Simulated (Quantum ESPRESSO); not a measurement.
# SiC (4H polytype, cell built by hand): band edges, effective masses and transport, part 6 of 7

Wanted: the gap, valleys, effective masses and constant-relaxation-time transport of SiC (4H polytype, cell built by hand).

Quantum ESPRESSO 7.5; DFT PBEsol, scalar-relativistic, plane waves, GBRV ultrasoft pseudopotentials.

So far, gap on the ground-state mesh (eV): step 2 (a first look on a coarse mesh) 2.11; step 3 (relaxing the structure) 2.23. The relaxed cell has a = 3.078, c = 10.075 Å (conventional setting).

## 7. Effective masses

The curvature is taken from levels at small steps around each extremum, in 13 directions and at two step lengths.

File bands.in:

```
&CONTROL
  verbosity = 'high'
  calculation = 'bands'
  prefix      = 'x'
  outdir      = './tmp'
  pseudo_dir  = './pseudo'
/
&SYSTEM
  nbnd = 30
  ibrav       = 0
  nat         = 8
  ntyp        = 2
  ecutwfc     = 45.0
  ecutrho     = 270.0
  occupations = 'fixed'
/
&ELECTRONS
  diago_full_acc = .true.
  diago_thr_init = 1.0d-9
  conv_thr         = 1.0d-12
  mixing_beta      = 0.7
  electron_maxstep = 100
/
ATOMIC_SPECIES
 Si     28.0850  Si.upf
 C      12.0110  C.upf
CELL_PARAMETERS angstrom
     3.077758089    0.000000000    0.000000000
    -1.538879044    2.665416692    0.000000000
     0.000000000    0.000000000   10.074949602
ATOMIC_POSITIONS crystal
 Si     0.666666667   0.333333333  -0.000087004
 Si     0.000000000   0.000000000   0.249842133
 Si     0.333333333   0.666666667   0.499912996
 Si     0.000000000   0.000000000   0.749842133
 C      0.666666667   0.333333333   0.187942696
 C      0.000000000   0.000000000   0.437302175
 C      0.333333333   0.666666667   0.687942696
 C      0.000000000   0.000000000   0.937302175
K_POINTS crystal
 159
   0.000000000 -0.500000000  0.000000000 1
   0.019593617 -0.509796808  0.000000000 1
   0.000000000 -0.483031430  0.000000000 1
   0.000000000 -0.500000000  0.064139121 1
   0.013854779 -0.494928799  0.000000000 1
   0.013854779 -0.518925980  0.000000000 1
   0.013854779 -0.506927389  0.045353208 1
   0.013854779 -0.506927389 -0.045353208 1
      [... 151 more points cut here ...]
```

The run is started by

```bash
$ OMP_NUM_THREADS=1 mpirun -n 4 pw.x -nk 4 -in bands.in > bands.out
```

Output:

```text
[banner, memory and clock lines left out]
Program PWSCF v.7.5

     Atomic positions and unit cell read from directory:
     ./tmp/x.save/

     Message from routine setup:
     using ibrav=0 with symmetry is DISCOURAGED, use correct ibrav instead

     G-vector sticks info

     bravais-lattice index     =            0
     lattice parameter (alat)  =       5.8161  a.u.
     unit-cell volume          =     557.7494 (a.u.)^3
     number of atoms/cell      =            8
     number of atomic types    =            2
     number of electrons       =        32.00
     number of Kohn-Sham states=           30
     kinetic-energy cutoff     =      45.0000  Ry
     charge density cutoff     =     270.0000  Ry
     Exchange-correlation= SLA  PW   PSX  PSC
                           (   1   4  10   8   0   0   0)

     celldm(1)=   5.816120  celldm(2)=   0.000000  celldm(3)=   0.000000
     celldm(4)=   0.000000  celldm(5)=   0.000000  celldm(6)=   0.000000

     crystal axes: (cart. coord. in units of alat)
               a(1) = (   1.000000   0.000000   0.000000 )
               a(2) = (  -0.500000   0.866025   0.000000 )
               a(3) = (   0.000000   0.000000   3.273470 )

     reciprocal axes: (cart. coord. in units 2 pi/alat)
               b(1) = (  1.000000  0.577350 -0.000000 )
               b(2) = (  0.000000  1.154701  0.000000 )
               b(3) = (  0.000000 -0.000000  0.305486 )

     PseudoPot. # 1 for Si read from file:
     ./pseudo/Si.upf
     Pseudo is Ultrasoft + core correction, Zval =  4.0
     Using radial grid of  899 points,  6 beta functions with:
                l(1) =   0
                l(2) =   0
                l(3) =   1
                l(4) =   1
                l(5) =   2
                l(6) =   2
     Q(r) pseudized with  8 coefficients,  rinner =    0.900   0.900   0.900
                                                       0.900   0.900

     PseudoPot. # 2 for C  read from file:
     ./pseudo/C.upf
     Pseudo is Ultrasoft + core correction, Zval =  4.0
     Using radial grid of  721 points,  4 beta functions with:
                l(1) =   0
                l(2) =   0
                l(3) =   1
                l(4) =   1
     Q(r) pseudized with  8 coefficients,  rinner =    1.100   1.100   1.100

     atomic species   valence    mass     pseudopotential
     Si                4.00    28.08500     Si( 1.00)
     C                 4.00    12.01100     C ( 1.00)

     12 Sym. Ops. (no inversion) found ( 6 have fractional translation)

   Cartesian axes

     site n.     atom                  positions (alat units)
         1        Si     tau(   1) = (   0.5000000   0.2886751  -0.0002848  )
         2        Si     tau(   2) = (   0.0000000   0.0000000   0.8178508  )
         3        Si     tau(   3) = (  -0.0000000   0.5773503   1.6364503  )
         4        Si     tau(   4) = (   0.0000000   0.0000000   2.4545859  )
         5        C      tau(   5) = (   0.5000000   0.2886751   0.6152248  )
         6        C      tau(   6) = (   0.0000000   0.0000000   1.4314957  )
         7        C      tau(   7) = (  -0.0000000   0.5773503   2.2519600  )
         8        C      tau(   8) = (   0.0000000   0.0000000   3.0682308  )

   Crystallographic axes

     site n.     atom                  positions (cryst. coord.)
         1        Si     tau(   1) = (  0.6666667  0.3333333 -0.0000870  )
         2        Si     tau(   2) = (  0.0000000  0.0000000  0.2498421  )
         3        Si     tau(   3) = (  0.3333333  0.6666667  0.4999130  )
         4        Si     tau(   4) = (  0.0000000  0.0000000  0.7498421  )
         5        C      tau(   5) = (  0.6666667  0.3333333  0.1879427  )
         6        C      tau(   6) = (  0.0000000  0.0000000  0.4373022  )
         7        C      tau(   7) = (  0.3333333  0.6666667  0.6879427  )
         8        C      tau(   8) = (  0.0000000  0.0000000  0.9373022  )

     number of k points=   159
                       cart. coord. in units 2pi/alat
        k(    1) = (   0.0000000  -0.5773503   0.0000000), wk =   0.0125786
        k(    2) = (   0.0195936  -0.5773503   0.0000000), wk =   0.0125786
        k(    3) = (   0.0000000  -0.5577567   0.0000000), wk =   0.0125786
        k(    4) = (   0.0000000  -0.5773503   0.0195936), wk =   0.0125786
        k(    5) = (   0.0138548  -0.5634955   0.0000000), wk =   0.0125786
        k(    6) = (   0.0138548  -0.5912050   0.0000000), wk =   0.0125786
        [...]

                       cryst. coord.
        k(    1) = (   0.0000000  -0.5000000   0.0000000), wk =   0.0125786
        k(    2) = (   0.0195936  -0.5097968   0.0000000), wk =   0.0125786
        k(    3) = (   0.0000000  -0.4830314   0.0000000), wk =   0.0125786
        k(    4) = (   0.0000000  -0.5000000   0.0641391), wk =   0.0125786
        k(    5) = (   0.0138548  -0.4949288   0.0000000), wk =   0.0125786
        k(    6) = (   0.0138548  -0.5189260   0.0000000), wk =   0.0125786
        [...]

     Dense  grid:    41835 G-vectors     FFT dimensions: (  32,  32, 100)

     Smooth grid:    22773 G-vectors     FFT dimensions: (  25,  25,  90)

     Dynamical RAM for                 wfc:       1.30 MB

     Dynamical RAM for     wfc (w. buffer):       1.30 MB

     Dynamical RAM for           str. fact:       1.28 MB

     Dynamical RAM for           local pot:       0.00 MB

     Dynamical RAM for          nlocal pot:       4.51 MB

     Dynamical RAM for                qrad:       2.64 MB

     Dynamical RAM for          rho,v,vnew:       4.26 MB

     Dynamical RAM for           G-vectors:       2.57 MB

     Dynamical RAM for          h,s,v(r/c):       0.16 MB

     Dynamical RAM for          <psi|beta>:       0.05 MB

     Dynamical RAM for                 psi:       2.60 MB

     Dynamical RAM for                hpsi:       2.60 MB

     Dynamical RAM for                spsi:       2.60 MB

     Dynamical RAM for      wfcinit/wfcrot:       2.62 MB

     Dynamical RAM for           addusdens:      30.80 MB

     The potential is recalculated from file :
     ./tmp/x.save/charge-density

     Starting wfcs are   32 randomized atomic wfcs

     Band Structure Calculation
     Davidson diagonalization with overlap

     Computing kpt #:     1  of    40 on this pool

     Computing kpt #:     2  of    40 on this pool

     Computing kpt #:     3  of    40 on this pool

     Computing kpt #:     4  of    40 on this pool

     Computing kpt #:     5  of    40 on this pool

     Computing kpt #:     6  of    40 on this pool

     Computing kpt #:     7  of    40 on this pool

     Computing kpt #:     8  of    40 on this pool

     Computing kpt #:     9  of    40 on this pool

     Computing kpt #:    10  of    40 on this pool

     Computing kpt #:    11  of    40 on this pool

     Computing kpt #:    12  of    40 on this pool

     Computing kpt #:    13  of    40 on this pool

     Computing kpt #:    14  of    40 on this pool

     Computing kpt #:    15  of    40 on this pool

     Computing kpt #:    16  of    40 on this pool

[...]
Computing kpt #:    33  of    40 on this pool

     Computing kpt #:    34  of    40 on this pool

     Computing kpt #:    35  of    40 on this pool

     Computing kpt #:    36  of    40 on this pool

     Computing kpt #:    37  of    40 on this pool

     Computing kpt #:    38  of    40 on this pool

     Computing kpt #:    39  of    40 on this pool

     Computing kpt #:    40  of    40 on this pool

     ethr =  1.00E-09,  avg # of iterations = 38.6

     End of band structure calculation

          k = 0.0000-0.5774 0.0000 (  2852 PWs)   bands (ev):

    -2.5683  -2.0325  -1.7720  -1.0369   0.8811   1.1894   2.4308   2.8545
     4.5335   5.3486   6.2067   7.0774   7.1050   7.2519   7.8952   8.3582
    11.6053  11.7298  13.6004  14.1475  14.6837  15.1651  16.5911  16.9754
    18.1672  19.6098  19.7202  19.8151  19.8979  21.1391

          k = 0.0196-0.5774 0.0000 (  2858 PWs)   bands (ev):

    -2.5639  -2.0287  -1.7686  -1.0353   0.8857   1.1939   2.4349   2.8562
     4.5370   5.3463   6.1734   7.0314   7.0526   7.2976   7.8910   8.3313
    11.6272  11.7680  13.6373  14.1620  14.7048  15.1602  16.5313  17.0614
    18.1359  19.5211  19.7280  19.8443  19.9139  21.1944

          k = 0.0000-0.5578 0.0000 (  2858 PWs)   bands (ev):

    -2.6123  -2.0319  -1.7940  -1.0290   0.9084   1.2177   2.3915   2.9216
     4.4872   5.3950   6.2107   7.0811   7.1087   7.2458   7.8928   8.3613
    11.6163  11.7377  13.6003  14.1644  14.6792  15.1848  16.5949  16.9809
    18.1674  19.4844  19.8146  19.8443  19.8974  21.1339

          k = 0.0000-0.5774 0.0196 (  2858 PWs)   bands (ev):

    -2.5651  -2.0483  -1.7556  -1.0441   0.8910   1.2010   2.4079   2.8324
     4.5646   5.3726   6.2107   6.9893   7.1966   7.2300   7.8723   8.3500
    11.6249  11.7386  13.5763  14.1596  14.7263  15.1356  16.6083  16.9960
    18.0752  19.5219  19.6749  19.6955  20.1947  21.1245

     [... levels at further points cut ...]
          k = 0.0085-0.0085-0.0085 (  2840 PWs)   bands (ev):

    -6.0193  -4.8848  -4.7502  -2.4165   0.8134   4.9381   5.2662   8.2805
     8.2885   8.7420   8.7491   8.8939   8.9002   9.4271   9.4785   9.4850
    14.5296  15.1028  15.7443  15.7472  16.3773  16.3840  16.4136  16.4240
    16.8179  17.4611  17.4711  17.7303  17.7467  18.3179

     XML data file, pseudopotentials, collected wavefunctions
```

The job ended after 41 s (4 MPI ranks of Arm Neoverse V2, shared host; peak memory 0.09 GiB).

Numbers from this step:

* gap: 2.119 eV
* least direct gap at the extrema: 3.247 eV

Principal masses from central differences at 0.008 and 0.03 1/Å; none where several bands meet, where no mass tensor could be fitted or where the gap at the point is too small for a parabola; 0.04 and 0.08 1/Å away from Γ, extrapolated to zero step, since the plane-wave count jumps with k. Band extrema:

```
      band  point      k1      k2   k3  valleys in the zone  degeneracy  E - E_VBM (eV)  direct gap there (eV)  m1 (m_e)  m2 (m_e)  m3 (m_e)  DOS mass of one valley (m_e)  conductivity mass (m_e)  non-parabolicity (1/eV)
conduction      M       0    -0.5    0                    3           1           2.119                  3.247     0.275     0.306     0.556                         0.361                    0.345                        -
conduction      H  0.3333  0.3333  0.5                    2           2           3.119                  5.591         -         -         -                             -                        -                        -
   valence      Γ       0       0    0                    1           2               0                  5.034         -         -         -                             -                        -                        -
```

Cartesian directions of the cell. Directional masses, by row:

```
      band  point  branch from the edge  offset from the edge (eV)  m along 100 (m_e)  m along 010 (m_e)  m along 001 (m_e)  m along 110 (m_e)  m along 101 (m_e)  m along 011 (m_e)  m along 111 (m_e)
conduction      M                     1                          0              0.275              0.556              0.306              0.368               0.29              0.395              0.345
conduction      H                     1                          0              0.621              0.621              0.265              0.621              0.516              0.516              0.618
conduction      H                     2                          0              0.621              0.621              0.265              0.621               0.29               0.29              0.328
   valence      Γ                     1                          0                3.5               3.65               1.61               3.57               2.22               2.24               2.55
   valence      Γ                     2                          0               0.31               0.31               1.61               0.31              0.521              0.521              0.425
   valence      Γ                     3                     0.0519               1.47               1.47              0.202               1.47              0.356              0.356              0.477
```

The band alignment (eV, zero at the valence-band maximum):

```
              energy (eV)
conduction M         2.12
conduction H         3.12
conduction H         3.12
   valence Γ         0.00
   valence Γ         0.00
   valence Γ        -0.05
```

The refined gap is 2.119 eV, 114 meV under the value on the ground-state mesh, which misses an extremum.

(Continued in part 7 of 7.)

[Launcher and loader lines and one remark on files are left out of these logs.]

[Logs are printed without paths, hosts, clocks, repeated set-up lines and the standing remarks that a program may print on its own settings, such as how far it seeks lower states.]

[Hosts, paths, dates, database ids (printed as entryN), source tags and the programs' standing remarks are cut or masked in the printed files.]
